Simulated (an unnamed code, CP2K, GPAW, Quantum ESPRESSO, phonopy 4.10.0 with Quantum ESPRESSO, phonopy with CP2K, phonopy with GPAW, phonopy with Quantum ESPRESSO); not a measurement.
# PbS2 (P-6m2): modes at Γ in several programs

Wanted: relaxed cell and Γ modes of PbS2 (P-6m2), from more than one program.

Program: the unnamed code. Level of theory: DFT LDA, scalar-relativistic, plane waves, PAW (first level). Results are calculated unless marked as measured.

Report form: the programs' logs are mostly left out.

**1. The starting structure**

The cell holds 3 atoms: 1 Pb and 2 S. Cell: a = 3.820 Å, b = 3.820 Å, c = 20.000 Å, α = 90.0°, β = 90.0°, γ = 120.0°. Vacuum lies along c.

Structure file:

```cif
data_structure
_symmetry_space_group_name_H-M 'P 1'
_symmetry_Int_Tables_number 1
_cell_length_a 3.8200
_cell_length_b 3.8200
_cell_length_c 20.0000
_cell_angle_alpha 90.000
_cell_angle_beta 90.000
_cell_angle_gamma 120.000
_cell_volume 252.75
loop_
_atom_site_label
_atom_site_type_symbol
_atom_site_fract_x
_atom_site_fract_y
_atom_site_fract_z
_atom_site_occupancy
Pb1 Pb 0.33333 0.66667 0.50000 1
S2 S 0.66667 0.33333 0.57750 1
S3 S 0.66667 0.33333 0.42250 1
```

**2. A probe with smearing**

A cheap run with smearing and empty bands tells whether the crystal has a gap, which sets the smearing width and the k meshes later on.

input.yaml reads:

```yaml
crystal:
  lattice:
    - [3.82, 0.0, 0.0]
    - [-1.91, 3.30822, 0.0]
    - [0.0, 0.0, 20.0]
  atoms:
    - { symbol: Pb, position: [0.333333, 0.666667, 0.5] }
    - { symbol: S, position: [0.666667, 0.333333, 0.5775] }
    - { symbol: S, position: [0.666667, 0.333333, 0.4225] }
  periodic: [true, true, false]
kpoints:
  mp_grid: { grid: [6, 6, 1] }
hamiltonian:
  xc: lda
scf:
  occupations: { method: gaussian, width: 0.1 }
output:
  forces: true
  stress: true
  eigenvalues: true
```

Run with:

```
> dft run input.yaml --threads 2 --pin off --max-ram 5120MiB --backend cpu --events-out ev --progress --plain --runs-dir out
```

Run time: 2.6 s. Hardware: 2 threads of Arm Neoverse V1, shared host; peak memory 0.43 GiB; 5 s of CPU time.

Numbers from this step:

```yaml
gap_on_the_k_mesh: 0 eV
area_per_atom: 4.212 Å²
```

No gap opens on this mesh, so smearing is kept.

**3. Rough relaxation**

The start is far from rest, so a first relaxation with loose thresholds takes it most of the way.

Edit input.yaml of step 2 so:

```diff
@@ -20 +20,6 @@
   eigenvalues: true
+relax:
+  adjacent_minimum: "off"
+  f_tol: 0.05
+  max_steps: 80
+  cell: { stress_2d_tol: 0.02 }
```

Elapsed: 18 s, on 2 threads; peak memory 0.47 GiB; 34 s of CPU time.

Relaxation path:

```csv
step,energy less that of the first step (eV),largest force component (eV/Å),volume (Å³)
1,0.0000,0.9038,379.12
2,-0.0397,0.8568,366.84
3,-0.1520,0.2436,359.96
4,-0.1744,0.1041,349.11
5,-0.1755,0.0018,348.44
6*,-0.1750,0.0018,348.44
```

Relaxation steps marked * repeat the geometry before them on a plane-wave basis chosen anew for their cell, so energy and pressure can jump there.

Forces are held to the 12 operations that the run works with; a distortion that breaks them can't arise in this run.

```csv
cell as run,before,after,change
a (Å),3.820,3.662,-4.1 %
b (Å),3.820,3.662,-4.1 %
```

The atoms that moved most (Å, along periodic axes as changes of fractional coordinates times the final cell, across vacuum about the mean position):

```csv
atom,dx,dy,dz,length
S2,0.000,0.000,0.111,0.111
S3,0.000,0.000,-0.111,0.111
```

The relaxed structure:

```xyz
3
Lattice="3.6622 0.0000 0.0000 -1.8311 3.1715 0.0000 0.0000 0.0000 30.0000" Properties=species:S:1:pos:R:3
Pb    0.0000    2.1144   10.0000
S     1.8311    1.0572   11.6610
S     1.8311    1.0572    8.3390
```

Numbers from this step:

```
gap on the k-mesh : 0.05247 eV
area per atom     : 3.872 Å²
```

**4. Relaxing the cell and atoms**

Harmonic phonons need atoms free of forces, and the cell at zero pressure is wanted, so the reference level first brings cell and atoms to rest.

input.yaml reads:

```yaml
crystal:
  lattice:
    - [3.6621855599, 0.0, 0.0]
    - [-1.83109278, 3.1715457282, 0.0]
    - [0.0, 0.0, 30.0]
  atoms:
    - { symbol: Pb, position: [0.3333333333, 0.6666666667, 0.3333333333] }
    - { symbol: S, position: [0.6666666667, 0.3333333333, 0.3886995671] }
    - { symbol: S, position: [0.6666666667, 0.3333333333, 0.2779670996] }
  periodic: [true, true, false]
kpoints:
  mp_grid: { grid: [9, 9, 1] }
hamiltonian:
  xc: lda
scf:
  occupations: { method: gaussian, width: 0.01 }
output:
  forces: true
  stress: true
  eigenvalues: true
relax:
  adjacent_minimum: "off"
  f_tol: 0.005
  max_steps: 80
  cell: { stress_2d_tol: 0.02 }
```

Run time: 20 s. Hardware: 2 threads; peak memory 0.47 GiB.

Relaxation path:

```csv
step,energy less that of the first step (eV),largest force component (eV/Å),volume (Å³)
1,0.0000,0.0789,348.44
2,0.0060,0.2856,350.73
3,-0.0006,0.0014,349.02
4*,-0.0006,0.0014,349.02
```

Relaxation steps marked * repeat the geometry before them on a plane-wave basis chosen anew for their cell, so energy and pressure can jump there. Relaxation step 2 was tried and not accepted.

Forces are held to the 12 operations that the run works with; a distortion that breaks them can't arise in this run.

```csv
cell as run,before,after,change
a (Å),3.662,3.665,+0.1 %
b (Å),3.662,3.665,+0.1 %
```

Final coordinates:

```xyz
3
Lattice="3.6652 0.0000 0.0000 -1.8326 3.1742 0.0000 0.0000 0.0000 30.0000" Properties=species:S:1:pos:R:3
Pb    0.0000    2.1161   10.0000
S     1.8326    1.0581   11.6544
S     1.8326    1.0581    8.3456
```

Worked out from the results:

```
gap on the k-mesh : 0.1398 eV
area per atom     : 3.878 Å²
```

**5. Tight relaxation**

Linear response wants forces and stress near zero, so the relaxation is tightened.

input.yaml reads:

```yaml
crystal:
  lattice:
    - [3.6652344829, 0.0, 0.0]
    - [-1.8326172415, 3.174186173, 0.0]
    - [0.0, 0.0, 30.0]
  atoms:
    - { symbol: Pb, position: [0.3333333333, 0.6666666667, 0.3333333333] }
    - { symbol: S, position: [0.6666666667, 0.3333333333, 0.3884798437] }
    - { symbol: S, position: [0.6666666667, 0.3333333333, 0.2781868229] }
  periodic: [true, true, false]
kpoints:
  mp_grid: { grid: [9, 9, 1] }
hamiltonian:
  xc: lda
scf:
  occupations: { method: gaussian, width: 0.01 }
output:
  forces: true
  stress: true
  eigenvalues: true
  write_density: true
  write_potential: true
  elf: true
  volumetric_format: npy
relax:
  adjacent_minimum: "off"
  f_tol: 0.001
  max_steps: 60
  cell: { stress_2d_tol: 0.002 }
```

Run time: 24 s. Hardware: 2 threads; peak memory 0.47 GiB.

Little changed from the start: no atom moved by 0.005 Å and no cell edge by 0.1 %.

Worked out from the results:

- gap on the k-mesh: 0.1406 eV
- area per atom: 3.879 Å²

**6. Reference phonons by linear response**

Linear response needs no supercell and no finite shift, so it serves as the reference.

input.yaml reads:

```yaml
crystal:
  lattice:
    - [3.6656710112, 0.0, 0.0]
    - [-1.8328355056, 3.1745642176, 0.0]
    - [0.0, 0.0, 30.0]
  atoms:
    - { symbol: Pb, position: [0.3333333333, 0.6666666667, 0.3333333333] }
    - { symbol: S, position: [0.6666666667, 0.3333333333, 0.3884736617] }
    - { symbol: S, position: [0.6666666667, 0.3333333333, 0.2781930049] }
  periodic: [true, true, false]
kpoints:
  mp_grid: { grid: [9, 9, 1] }
hamiltonian:
  xc: lda
scf:
  occupations: { method: fermi_dirac, width: 0.1 }
output:
  eigenvalues: true
phonons:
  method: dfpt
```

It took 60 s on 2 threads; peak memory 0.92 GiB.

Numbers from this step:

| Quantity | Value |
| --- | --- |
| gap on the k-mesh | 0.1497 eV |
| sum-rule residual before enforcement | 3.87e-5 eV/Å² |
| highest optical zone-centre mode (no LO-TO term) | 307.0 cm⁻¹ |
| lowest optical zone-centre mode | -124.0 cm⁻¹ |

No LO-TO term; unit eigenvectors of the mass-weighted matrix. Modes at Γ, with each element's share of the kinetic energy (negative means imaginary):

```csv
mode,frequency (cm⁻¹),Pb %,S %
1,-124.0,0,100
2,-124.0,0,100
3,0.0,76,24
4,0.0,76,24
5,0.0,76,24
6,167.9,24,76
7,167.9,24,76
8,265.3,24,76
9,307.0,0,100
```

Displacements in mode 1 (-124.0 cm⁻¹), the largest set to 1:
```
Pb1  0.00  0.00  0.00
S2   0.03 -1.00  0.00
S3  -0.03  1.00  0.00
```

Displacements in mode 8 (265.3 cm⁻¹), the largest set to 1:
```
Pb1  0.00  0.00 -0.31
S2   0.00  0.00  1.00
S3   0.00  0.00  1.00
```

The lowest optical mode at Γ is imaginary, 124i cm⁻¹.

**7. Atoms to rest in the given cell, Quantum ESPRESSO LDA**

The cell is kept, and the atoms are brought to rest at this level, so that the force constants belong to its own geometry. Plane waves with JTH PAW potentials: the basis doesn't move with the atoms and converges with the cutoff.

This step: DFT LDA, scalar-relativistic, plane waves, JTH PAW pseudopotentials (Quantum ESPRESSO 7.5).

relax.py reads:

```python
import os
import numpy as np
from ase.io import read, write
from ase.calculators.espresso import Espresso, EspressoProfile
from ase.constraints import FixSymmetry
from ase.optimize import BFGS

def calculator(label):
    return Espresso(profile=EspressoProfile(command='mpirun -n 2 pw.x -nk 2', pseudo_dir=os.path.abspath('pseudo')), directory=label,
                    pseudopotentials={'Pb': 'Pb.upf', 'S': 'S.upf'}, kpts=(9, 9, 1),
                    input_data=dict(ecutwfc=40.0, ecutrho=200.0, occupations='smearing', smearing='fd', degauss=0.00735, conv_thr=1e-10,
                                    mixing_beta=0.7, electron_maxstep=200, tprnfor=True, tstress=False))

atoms = read('POSCAR')
atoms.set_constraint(FixSymmetry(atoms, symprec=1e-3))
atoms.calc = calculator('relax')
opt = BFGS(atoms, trajectory='relax.traj')
if not opt.run(fmax=0.002, steps=80):
    raise RuntimeError('relaxation not converged')
print('cell', atoms.cell.cellpar().round(4), 'volume per atom', round(atoms.get_volume() / len(atoms), 4))
```

POSCAR reads:

```
Pb S 
 1.0000000000000000
     3.6656710111500206    0.0000000000288709   -0.0000000000000000
    -1.8328355056000134    3.1745642175576729    0.0000000000000000
    -0.0000000000000000   -0.0000000000000000   30.0000000000000000
 Pb  S  
   1   2
Direct
  0.3333333333333333  0.6666666666666666  0.3333333333333333
  0.6666666666666666  0.3333333333333334  0.3884736617395174
  0.6666666666666666  0.3333333333333334  0.2781930049271493
```

Run with:

```
> python relax.py
```

Step by step:

```csv
step,energy less that of the first step (eV),largest force (eV/Å)
1,0.0000,0.0853
2,-0.0002,0.0718
3,-0.0007,0.0017
```

Final coordinates:

```xyz
3
Lattice="3.6657 0.0000 0.0000 -1.8328 3.1746 0.0000 0.0000 0.0000 30.0000" Properties=species:S:1:pos:R:3
Pb    0.0000    2.1164   10.0000
S     1.8328    1.0582   11.6619
S     1.8328    1.0582    8.3381
```

The free energy falls by 0.2 meV an atom, and the optimiser's largest gradient ends at 0.002 eV/Å.

**8. Displaced cells, Quantum ESPRESSO LDA**

At the zone centre all cells move alike, so single atoms of the unit cell are moved, by 0.01 Å along the few directions that symmetry leaves unlike. In this tall cell the chosen directions point almost along c, so the in-plane shifts are only some thousandths of an Å and the in-plane and shear modes carry more noise.

forces.py reads:

```python
import os
import numpy as np
from ase.io import read, write
from ase.calculators.espresso import Espresso, EspressoProfile
from glob import glob

def calculator(label):
    return Espresso(profile=EspressoProfile(command='mpirun -n 2 pw.x -nk 2', pseudo_dir=os.path.abspath('pseudo')), directory=label,
                    pseudopotentials={'Pb': 'Pb.upf', 'S': 'S.upf'}, kpts=(9, 9, 1),
                    input_data=dict(ecutwfc=40.0, ecutrho=200.0, occupations='smearing', smearing='fd', degauss=0.00735, conv_thr=1e-10,
                                    mixing_beta=0.7, electron_maxstep=200, tprnfor=True, tstress=False))

forces = []
for name in sorted(glob('POSCAR-*')):
    atoms = read(name, format='vasp')
    atoms.calc = calculator(name.replace('POSCAR', 'disp'))
    forces.append(atoms.get_forces())
    print(name, 'energy', round(atoms.get_potential_energy(), 6), 'eV  largest force', round(float(abs(forces[-1]).max()), 5), 'eV/A', flush=True)
np.save('forces.npy', np.array(forces))
```

POSCAR reads:

```
Pb S 
 1.0000000000000000
     3.6656709954297484    0.0000000000000000    0.0000000000000000
    -1.8328354977148742    3.1745642039579529    0.0000000000000000
     0.0000000000000000    0.0000000000000000   30.0000000000000000
 Pb  S  
   1   2
Direct
  0.3333333333333333  0.6666666666666666  0.3333333333333333
  0.6666666666666666  0.3333333333333333  0.3887304333333333
  0.6666666666666666  0.3333333333333333  0.2779362333333333
```

displace.py reads:

```python
import phonopy
from phonopy.interface.calculator import read_crystal_structure, write_supercells_with_displacements

cell, info = read_crystal_structure('POSCAR', interface_mode='vasp')
ph = phonopy.Phonopy(cell, supercell_matrix=[1, 1, 1], primitive_matrix='P')
ph.generate_displacements(distance=0.01)
write_supercells_with_displacements('vasp', ph.supercell, ph.supercells_with_displacements)
ph.save('phonopy_disp.yaml')
print(len(ph.supercells_with_displacements), 'displaced supercells of', len(ph.supercell), 'atoms')
```

Run with:

```
> python displace.py
> python forces.py
```

The largest force components lie between 0.080 and 0.12 eV/Å.

**9. From forces to phonons, Quantum ESPRESSO LDA**

Forces over shifts give the constants, symmetry fills in the rest, and the drift of the forces is removed so that the acoustic modes vanish at Γ.

phonons.py reads:

```python
import numpy as np
import phonopy

ph = phonopy.load('phonopy_disp.yaml', produce_fc=False, is_nac=False)
f = np.load('forces.npy')
ph.forces = f - f.mean(axis=1, keepdims=True)
ph.produce_force_constants()
ph.symmetrize_force_constants()
ph.run_qpoints([[0, 0, 0]])
print('THz', np.round(ph.qpoints.frequencies[0], 3))
ph.set_irreps([0, 0, 0], degeneracy_tolerance=0.05)
ph.show_irreps()
```

Run with:

```
> python phonons.py
```

Worked out from the results:

```
highest optical zone-centre mode (no LO-TO term) : 301.1 cm⁻¹
lowest optical zone-centre mode                  : -124.5 cm⁻¹
```

No LO-TO term; unit eigenvectors of the mass-weighted matrix. Modes at Γ, with each element's share of the kinetic energy (negative means imaginary):

```csv
mode,frequency (cm⁻¹),Pb %,S %
1,-124.5,0,100
2,-124.5,0,100
3,0.0,76,24
4,0.0,76,24
5,0.0,76,24
6,165.0,24,76
7,165.0,24,76
8,260.3,24,76
9,301.1,0,100
```

The highest optical mode goes from 307 cm⁻¹ in the first level to 301 cm⁻¹ in the same cell.

**10. Side by side: unnamed-code LDA and Quantum ESPRESSO LDA JTH PAW 40**

Modes are matched by rank at each shared wavevector, so modes of unlike symmetry can be paired where their order differs.

Worked out from the results:

- root-mean-square difference: 3.59 cm⁻¹
- largest difference: 5.85 cm⁻¹

Mode numbers are those of the first run; the acoustic modes at Γ are left out. Frequencies side by side, by row:

```csv
q (reciprocal lattice),mode,unnamed-code LDA (cm⁻¹),Quantum ESPRESSO LDA JTH PAW 40 (cm⁻¹)
0 0 0,1,-124,-124.5
0 0 0,2,-124,-124.5
0 0 0,6,167.9,164.9
0 0 0,7,167.9,164.9
0 0 0,8,265.3,260.3
0 0 0,9,307,301.1
```

The largest difference on the solved modes is 5.8 cm⁻¹, 1.9 % of the first level's highest frequency, between 307 and 301 cm⁻¹ as paired by rank.

**11. Relaxing the atoms, CP2K LDA DZVP-MOLOPT-SR-GTH**

The cell is kept, and the atoms are brought to rest at this level, so that the force constants belong to its own geometry. Gaussian orbitals (DZVP-MOLOPT-SR-GTH) carry the states and a plane-wave grid the density; both limit the forces.

This step: DFT LDA, Gaussian and plane waves, DZVP-MOLOPT-SR-GTH basis, GTH pseudopotentials (CP2K 2026.2).

relax.py reads:

```python
import os
import numpy as np
from ase.io import read, write
from ase.units import Rydberg
from ase.calculators.cp2k import CP2K
from ase.constraints import FixSymmetry
from ase.optimize import BFGS

INP = '''&FORCE_EVAL
 &DFT
  &XC
   &XC_FUNCTIONAL PADE
   &END
  &END
  &MGRID
   REL_CUTOFF 60
  &END
  &QS
   EPS_DEFAULT 1E-12
  &END
  &KPOINTS
   SCHEME MONKHORST-PACK 9 9 1
   GAMMA_CENTERED T
  &END
  &SCF
   EPS_SCF 2E-8
   SCF_GUESS ATOMIC
   ADDED_MOS 8
   &DIAGONALIZATION
   &END
   &MIXING
    METHOD BROYDEN_MIXING
    ALPHA 0.2
    NBUFFER 10
   &END
   &SMEAR
    METHOD FERMI_DIRAC
    ELECTRONIC_TEMPERATURE 1160
   &END
  &END
 &END
&END'''

def calculator(label):
    return CP2K(command='mpirun -n 2 cp2k.psmp -s', label=label, xc=None, basis_set='DZVP-MOLOPT-SR-GTH', basis_set_file='BASIS_MOLOPT',
                potential_file='GTH_POTENTIALS', pseudo_potential='GTH-PADE', cutoff=700 * Rydberg, max_scf=200,
                stress_tensor=False, print_level='MEDIUM', inp=INP)

atoms = read('POSCAR')
atoms.set_constraint(FixSymmetry(atoms, symprec=1e-3))
atoms.calc = calculator('relax')
opt = BFGS(atoms, trajectory='relax.traj')
if not opt.run(fmax=0.002, steps=80):
    raise RuntimeError('relaxation not converged')
print('cell', atoms.cell.cellpar().round(4), 'volume per atom', round(atoms.get_volume() / len(atoms), 4))
```

POSCAR reads:

```
Pb S 
 1.0000000000000000
     3.6656710111500206    0.0000000000288709   -0.0000000000000000
    -1.8328355056000134    3.1745642175576729    0.0000000000000000
    -0.0000000000000000   -0.0000000000000000   30.0000000000000000
 Pb  S  
   1   2
Direct
  0.3333333333333333  0.6666666666666666  0.3333333333333333
  0.6666666666666666  0.3333333333333334  0.3884736617395174
  0.6666666666666666  0.3333333333333334  0.2781930049271493
```

Run with:

```
> python relax.py
```

No atom moved by 0.005 Å in the relaxation.

The free energy falls by 0.0 meV an atom, and the optimiser's largest gradient ends at 0 eV/Å.

(Part 1 of 2 ends here.)

[Host names and launcher messages were left out of these logs when they were recorded.]

[Logs are printed without paths, hosts, clocks, repeated set-up lines and the standing remarks that a program may print on its own settings, such as how far it seeks lower states.]

[Hosts, paths, dates, database ids (printed as entryN), source tags and the programs' standing remarks are cut or masked in the printed files.]
